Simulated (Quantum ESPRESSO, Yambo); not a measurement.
# Quasiparticle gap of MoSe2 (2H monolayer) in Yambo, part 3 of 3

Aim: the G0W0 gap of MoSe2 (2H monolayer) on PBE, step by step.

Quantum ESPRESSO 7.5 and Yambo 5.3.0; PBE and many-body steps on it, plane waves. Known limits of the many-body steps: not at the basis limit; no spin-orbit coupling.

So far. Step 3 (Bands along the symmetry lines): The gap is 1.446 eV, as in the run before at this level. Step 4 (Empty states on the mesh, 9×9×1 mesh, 234 bands): On this mesh the gap is 1.446 eV.

### Step 6. Screening and self-energy, 9×9×1 mesh, 125 bands, screening to 108.8 eV

Now the one-shot GW correction: screening in the RPA, then the self-energy of the levels asked for.

This step: G0W0 on PBE, plane waves, norm-conserving pseudopotentials.

The input, gw2.in:

```
HF_and_locXC
gw0
dyson
ppa
em1d
rim_cut
rim_w
RandQpts= 3000000
RandGvec= 100 RL
CUTGeo= "slab z"
RandGvecW= 9 RL
EXXRLvcs= 104 Ry
VXCRLvcs= 416 Ry
Chimod= "HARTREE"
% BndsRnXp
 1 | 125 |
%
NGsBlkXp= 8 Ry
% LongDrXp
 1 | 1 | 0 |
%
% GbndRnge
 1 | 125 |
%
DysSolver= "n"
ExtendOut
PPAPntXp= 27.21138 eV
% QPkrange
 12 | 12 | 30 | 33 |
 1 | 1 | 30 | 33 |
%
```

Command:

```console
$ OMP_NUM_THREADS=1 mpirun -n 8 yambo -F gw2.in -J gw2 -C gw2 > gw2.log
```

The log of the run:

```text
 Yambo, version 5.3.0

 [02] CORE Variables Setup
 =========================

  [... cell, symmetries and grids as in the set-up ...]

  [02.05] Energies & Occupations
  ==============================

  [X] === General ===
  [X] Electronic Temperature                        :  0.000000  0.000000 [eV K]
  [X] Bosonic    Temperature                        :  0.000000  0.000000 [eV K]
  [X] Finite Temperature mode                       : no
  [X] El. density                                   :  0.40566E+24 [cm-3]
  [X] Fermi Level                                   :  1.997036 [eV]

  [X] === Gaps and Widths ===
  [X] Conduction Band Min                           :  1.446419 [eV]
  [X] Valence Band Max                              :  0.000000 [eV]
  [X] Filled Bands                                  :  31
  [X] Empty Bands                                   :   32  234
  [X] Direct Gap                                    :  1.446419 [eV]
  [X] Direct Gap localized at k                     :  12
  [X] Indirect Gap                                  :  1.446419 [eV]
  [X] Indirect Gap between kpts                     :  12  12
  [X] Last valence band width                       :  0.975151 [eV]
  [X] 1st conduction band width                     :  1.376861 [eV]

 [03] Transferred momenta grid and indexing
 ==========================================

 IBZ Q-points                                      :  12
 BZ  Q-points                                      :   81

 K/Q-points units:
 rlu = crystal or reduced units; cc = cartesian coordinates; iku = interal k-units

 Q [ 1]         [rlu]:  0.000000  0.000000  0.000000
 Q [ 2]         [rlu]:  0.11456E-16  0.11111       0.0000
 Q [ 3]         [rlu]:  0.22913E-16  0.22222       0.0000
 Q [ 4]         [rlu]:  0.34369E-16  0.33333       0.0000
 Q [ 5]         [rlu]:  0.45826E-16  0.44444       0.0000
 Q [ 6]         [rlu]:  0.111111  0.111111  0.000000
 Q [ 7]         [rlu]:  0.111111  0.222222  0.000000
 Q [ 8]         [rlu]:  0.111111  0.333333  0.000000
 Q [ 9]         [rlu]:  0.111111  0.444444  0.000000
 Q [10]         [rlu]:  0.222222  0.222222  0.000000
 Q [11]         [rlu]:  0.222222  0.333333  0.000000
 Q [12]         [rlu]:  0.333333  0.333333  0.000000

 [04] Coloumb potential Random Integration (RIM)
 ===============================================

 Performing RIM of v_slab

  [04.01] RIM initialization
  ==========================

  * Diagonal components only detected *

  8 x (sBL volume)        :  0.023753 [a.u.]
  sBZ random points       :  3000000
  Points outside the sBZ  :  24000829
  RL volume               :  0.240497 [a.u.]
  Integrated volume       :  0.240489 [a.u.]

  [04.02] RIM integrals
  =====================

  Gamma point sphere radius             :  0.030159 [a.u.]
  Points outside the sphere             :  2398884
  [Int_sBZ(q=0) 1/q^2]*(Vol_sBZ)^(-1/3) =:  7.337987
                                 should be <:  7.795600

  Summary of Coulomb integrals for non-metallic bands |Q|[au] RIM/Bare

  Q [1] 0.100000E-4 0.941299 * Q [2] 0.128445 0.935477
  Q [6] 0.222473 1.003071 * Q [3] 0.256890 1.009674
  Q [7] 0.339833 1.012999 * Q [4] 0.385335 1.012107
  Q [10] 0.444946 1.010218 * Q [8] 0.463114 1.009688
  Q [5] 0.513779 1.008249 * Q [11] 0.559878 1.007067
  Q [9] 0.588608 1.006467 * Q [12] 0.667419 1.005062
  Non-periodic chartesian directions : none
  Optical renormalization            :  30.23562 [au]
  Polarizability dimension           : length

 [05] Coloumb potential CutOffslab
 =================================

 Cut directionsZ
 Slab Cutoff:Z
 Symmetry test passed : yes

 [WARNING] [Xp] User bands 1-125 break level degeneracy

 [06] Dipoles
 ============

  [06.01] Setup: observables and procedures
  =========================================

  [WARNING] [x,Vnl] slows the Dipoles computation. To neglect it rename the ns.kb_pp file

 [07] Dynamic Dielectric Matrix (PPA)
 ====================================

 [SLK-Inversion]  Pools        :  2
 [SLK-Inversion]  BLACS grid   :  2  2

 [WR./gw2//ndb.pp]---------------------------------------------------------------
  Brillouin Zone Q/K grids (IBZ/BZ)                :   12   81   12   81
  RL vectors                                       :  21967 [WF]
  Coulomb cutoff potential                         : slab z
  Electronic Temperature                           :  0.000000 [K]
  Bosonic    Temperature                           :  0.000000 [K]
  PPA    diel. fun.  energies                      : Perdew, Burke & Ernzerhof(X)+Perdew, Burke & Ernzerhof(C)
  wavefunctions                                    : Perdew, Burke & Ernzerhof(X)+Perdew, Burke & Ernzerhof(C)
  Global Gauge                                     : length
  X matrix size                                    :   393
  X band range                                     :    1  125
  X e/h energy range                               : -1.000000 -1.000000 [eV]
  X Time ordering                                  : R
  X Hxc Kernel                                     : HARTREE
  X Drude frequency                                :  0.000000  0.000000
  X poles                                          :  100.0000 [o/o]
  RL vectors in the sum                            :  21967
  [r,Vnl] included                                 : yes
  Field direction                                  :  0.707107E-5  0.707107E-5   0.00000
  BZ energy Double Grid                            : no
  BZ energy DbGd points                            : 0
  BZ Q point size factor                           : -1.000000
  X Optical Averaged directions                    : none

 [08] Local Exchange-Correlation + Non-Local Fock
 ================================================

 [VXC] Plane waves :  147971
 [EXS] Plane waves :  18453

 QP @ state[ 1 ] K range:  1  1
 QP @ state[ 1 ] b range:   30   33
 QP @ state[ 2 ] K range:  12  12
 QP @ state[ 2 ] b range:   30   33

 [xc] Functional : Perdew, Burke & Ernzerhof(X)+Perdew, Burke & Ernzerhof(C)
 [xc] LIBXC used to calculate xc functional
  PP Number of Atomic Species                      :  2
  NLCC RL compoments                               :  147971
  PP Number of Atomic Species                      :  2
  NLCC RL compoments                               :  147971

 [xc] E_xc :  -58.39492 [Ha]
      E_xc :  -116.7898 [Ry]

  Local XC kind (lXC) : Perdew, Burke & Ernzerhof(X)+Perdew, Burke & Ernzerhof(C)
  Non-Local XC kind (nlXC) : Hartree-Fock

  Corrections @ K [1] :  [eV]
 <30|nlXC|30> = -18.12194  0.35377E-17 <30|lXC|30> = -16.81962  0.000000
 <31|nlXC|31> = -16.52800 -0.24625E-17 <31|lXC|31> = -15.56059 -0.37763E-15
 <32|nlXC|32> = -12.07961 -0.25420E-18 <32|lXC|32> = -16.39095  0.000000
 <33|nlXC|33> = -12.07960  0.14987E-17 <33|lXC|33> = -16.39094 -0.18882E-15

  Corrections @ K [12] :  [eV]
 <30|nlXC|30> = -18.13597 -0.49943E-17 <30|lXC|30> = -15.42089 -0.18882E-15
 <31|nlXC|31> = -16.76031  0.30785E-17 <31|lXC|31> = -16.41580 -0.28323E-15
 <32|nlXC|32> = -13.47186 -0.10244E-17 <32|lXC|32> = -17.54624 -0.16964E-16
 <33|nlXC|33> = -10.98165 -0.69879E-18 <33|lXC|33> = -15.65452 -0.33043E-15

  [08.01] Hartree-Fock occupations report
  =======================================

  [Hartree-Fock] === General ===
  [Hartree-Fock] Electronic Temperature             :  0.000000  0.000000 [eV K]
  [Hartree-Fock] Bosonic    Temperature             :  0.000000  0.000000 [eV K]
  [Hartree-Fock] Finite Temperature mode            : no
  [Hartree-Fock] El. density                        :  0.40566E+24 [cm-3]
  [Hartree-Fock] Fermi Level                        :  1.997036 [eV]

  [Hartree-Fock] === Gaps and Widths ===
  [Hartree-Fock] Conduction Band Min                :  1.669109 [eV]
  [Hartree-Fock] Valence Band Max                   : -0.241930 [eV]
  [Hartree-Fock] Filled Bands                       :  31
  [Hartree-Fock] Empty Bands                        :   32  234
  [Hartree-Fock] Direct Gap                         :  1.973912 [eV]
  [Hartree-Fock] Direct Gap localized at k          :  11
  [Hartree-Fock] Indirect Gap                       :  1.911038 [eV]
  [Hartree-Fock] Indirect Gap between kpts          :  11   7
  [Hartree-Fock] Last valence band width            :  0.979248 [eV]
  [Hartree-Fock] 1st conduction band width          :  5.465506 [eV]

 [09] Dyson equation: Newton solver
 ==================================

  [09.01] RIM-W interpolation
  ===========================

  [WARNING] RIM-W works only for 2D semiconductors with slab cutoff
  Found compatible q grid: 2D
  q_min[ 1 ]:  0.11111      0.56752E-11   0.0000     [rlu]
   0.111111  0.055556  0.000000 [iku]
  q_min[ 2 ]:  0.11456E-16  0.11111       0.0000     [rlu]
   0.11456E-16  0.11111       0.0000     [iku]
  G-vectors :   9
  G-vectors loaded:   61
  Number of interpolated frequencies:  2

  Evaluating coefficients q = 0
  Evaluating coefficients q = 0

  [09.02] RIM-W integrals
  =======================

  8 x (sBL volume)        :  0.023753 [a.u.]
  sBZ random points       :  3000000
  Points outside the sBZ  :  24000829
  RL volume               :  0.240497 [a.u.]
  Integrated volume       :  0.240489 [a.u.]

  [09.03] RIM integrals
  =====================

  Comparison between head Wc = W - v averages: < Wc > [au] RIM-W/RIM

   < -Wc [Q = 1] > 0.293884E-1 0.486670E-4 * < -Wc [Q = 2] > 0.005479 0.005373
   < -Wc [Q = 3] > 0.001164 0.001148 * < -Wc [Q = 4] > 0.424861E-3 0.421290E-3
   < -Wc [Q = 5] > 0.200500E-3 0.199408E-3 * < -Wc [Q = 6] > 0.001641 0.001614
   < -Wc [Q = 7] > 0.584669E-3 0.579069E-3 * < -Wc [Q = 8] > 0.264328E-3 0.262800E-3
   < -Wc [Q = 9] > 0.139143E-3 0.138573E-3 * < -Wc [Q = 10] > 0.293969E-3 0.292253E-3
   < -Wc [Q = 11] > 0.160047E-3 0.159424E-3 * < -Wc [Q = 12] > 0.987770E-4 0.984903E-4

  Comparison between head Wc = W - v averages: < Wc > [au] RIM-W/RIM

   < -Wc [G = 1,G`=0] > 0.293884E-1 0.486670E-4 * < -Wc [G = 2,G`=0] >-0.001262 0.000000
   < -Wc [G = 3,G`=0] >-0.001262 0.000000 * < -Wc [G = 4,G`=0] >-0.202297E-4  0.00000
   < -Wc [G = 5,G`=0] >-0.202297E-4  0.00000 * < -Wc [G = 6,G`=0] > 0.105639E-3  0.00000
   < -Wc [G = 7,G`=0] > 0.105639E-3  0.00000 * < -Wc [G = 8,G`=0] >-0.980543E-5  0.00000
   < -Wc [G = 9,G`=0] >-0.980543E-5  0.00000

 [10] G0W0 (W PPA)
 =================

 [  GW  ] Bands range     :    1  125
 [GW/PPA] G damping       :  0.100000 [eV]

 QP @ state[ 1 ] K range:  1  1
 QP @ state[ 1 ] b range:   30   33
 QP @ state[ 2 ] K range:  12  12
 QP @ state[ 2 ] b range:   30   33

  Sc/G bands                                       :    1  125
  Sc/G damping                                     :  0.100000 ev
  Sc bands terminator                              : no
  Sx RL components                                 :  18453

  QP @ state[ 1 ] K range                          :  1  1
  QP @ state[ 1 ] b range                          :   30   33
  QP @ state[ 2 ] K range                          :  12  12
  QP @ state[ 2 ] b range                          :   30   33
  GF energies kind                                 : Perdew, Burke & Ernzerhof(X)+Perdew, Burke & Ernzerhof(C)
  GF WF`s kind                                     : Perdew, Burke & Ernzerhof(X)+Perdew, Burke & Ernzerhof(C)
  Xs energies kind                                 : Perdew, Burke & Ernzerhof(X)+Perdew, Burke & Ernzerhof(C)
  Xs WF`s kind                                     : Perdew, Burke & Ernzerhof(X)+Perdew, Burke & Ernzerhof(C)

 [14] Game Over & Game summary
```

Numbers from this step:

- G0W0 gap on the points computed: 2.276 eV
- starting gap on the mesh: 1.446 eV
- k of the valence top: 0.3333, 0.3333, 0
- k of the conduction bottom: 0.3333, 0.3333, 0
- least direct G0W0 gap on the computed points: 2.276 eV
- Z at the valence top: 0.7445
- Z at the conduction bottom: 0.7390

The gap on the mesh goes from 1.45 eV to 2.28 eV, a correction of +0.83 eV.

Limits: finite bands, cutoff and mesh; no spin-orbit coupling. v1 is the top filled band, c1 the lowest empty one. The levels before and after the correction (eV, zero at the valence-band top of each column):

```csv
,conduction bottom,valence top
Kohn-Sham,1.45,0.00
G0W0,2.28,0.00
```

```csv
,level,energy (eV)
Kohn-Sham,(0.333 0.333 0) v2,-2.108
Kohn-Sham,(0.333 0.333 0) v1,0.000
Kohn-Sham,(0.333 0.333 0) c1,1.446
Kohn-Sham,(0.333 0.333 0) c2,2.582
G0W0,(0.333 0.333 0) v2,-2.523
G0W0,(0.333 0.333 0) v1,0.000
G0W0,(0.333 0.333 0) c1,2.276
G0W0,(0.333 0.333 0) c2,3.340
```

### Step 7. Where the time went

Times are wall times on the hardware named with each run, good to a factor of about two.

```csv
step,time,memory (GiB)
ground state,39 s,1.5
bands along the symmetry lines,11 s,1.2
empty states on the mesh,72 s,1.9
```

### Step 8. Summary of results

| Item | Value |
| --- | --- |
| PBE gap | 1.45 eV, direct |
| G0W0 gap on the mesh | 2.28 eV |
| GW settings | 9×9×1 mesh, 125 bands, screening to 108.8 eV, Godby-Needs plasmon pole |
| known limits | not at the basis limit; no spin-orbit coupling |

**Reading.** G0W0 moves the gap on the mesh from 1.45 eV to 2.28 eV (+0.83 eV), with Z of 0.74 and 0.74 at the edges. Only 2 of the mesh's irreducible points were corrected, so a valley elsewhere could overtake. The dearest step here is «screening and self-energy». Against experiment, by G0W0@PBE: the gap of 2.28 eV lies +0.10 eV from the measured 2.18 ± 0.04 eV (electronic, 5 K, on bilayer graphene on 6H-SiC(0001), 2014); the direct gap of 2.28 eV lies +0.62 eV from the measured 1655.43 ± 0.14 meV (exciton, 5 K, on hBN on sapphire, 2021); the direct gap of 2.28 eV lies +0.13 eV from the measured 2.15 ± 0.06 eV (electronic, 77 K, on HOPG graphite, 2014); the direct gap of 2.28 eV lies +0.03 eV from the measured 2.25 ± 0.05 eV (electronic, on HOPG, upper bound, 2015); the gap of 2.28 eV lies +0.22 eV from the measured 2.06 eV (transport, 2018). An exciton line or allowed optical edge lies below the quasiparticle gap by the binding energy; a forbidden edge can push the onset above it. The computed sheet is free-standing; a substrate or cover screens it further and lowers both gap and binding, while the exciton line moves little. The calculation has static nuclei and no excitons; a measured gap holds zero-point and thermal motion, which mostly lowers it. Bands and cutoff are finite, so the gap is not at the basis limit. The miss can reach some tenths of an eV and take either sign; the mesh is an error of its own. In the G0W0 run levels were corrected at 2 k points alone, so a gap called «on the mesh» is the least over those, and an edge elsewhere would be missed. The many-body steps are scalar-relativistic: spin-orbit coupling is not in them.

[Paths, hosts, dates, memory and timing lines, banners, echoed tables and standing remarks are left out of the program output.]

[Logs are printed without paths, hosts, clocks, repeated set-up lines and the standing remarks that a program may print on its own settings, such as how far it seeks lower states.]

[Runs of the session that timed out or met a known fault of the program may be left out.]

[Hosts, paths, dates, database ids (printed as entryN), source tags and the programs' standing remarks are cut or masked in the printed files.]
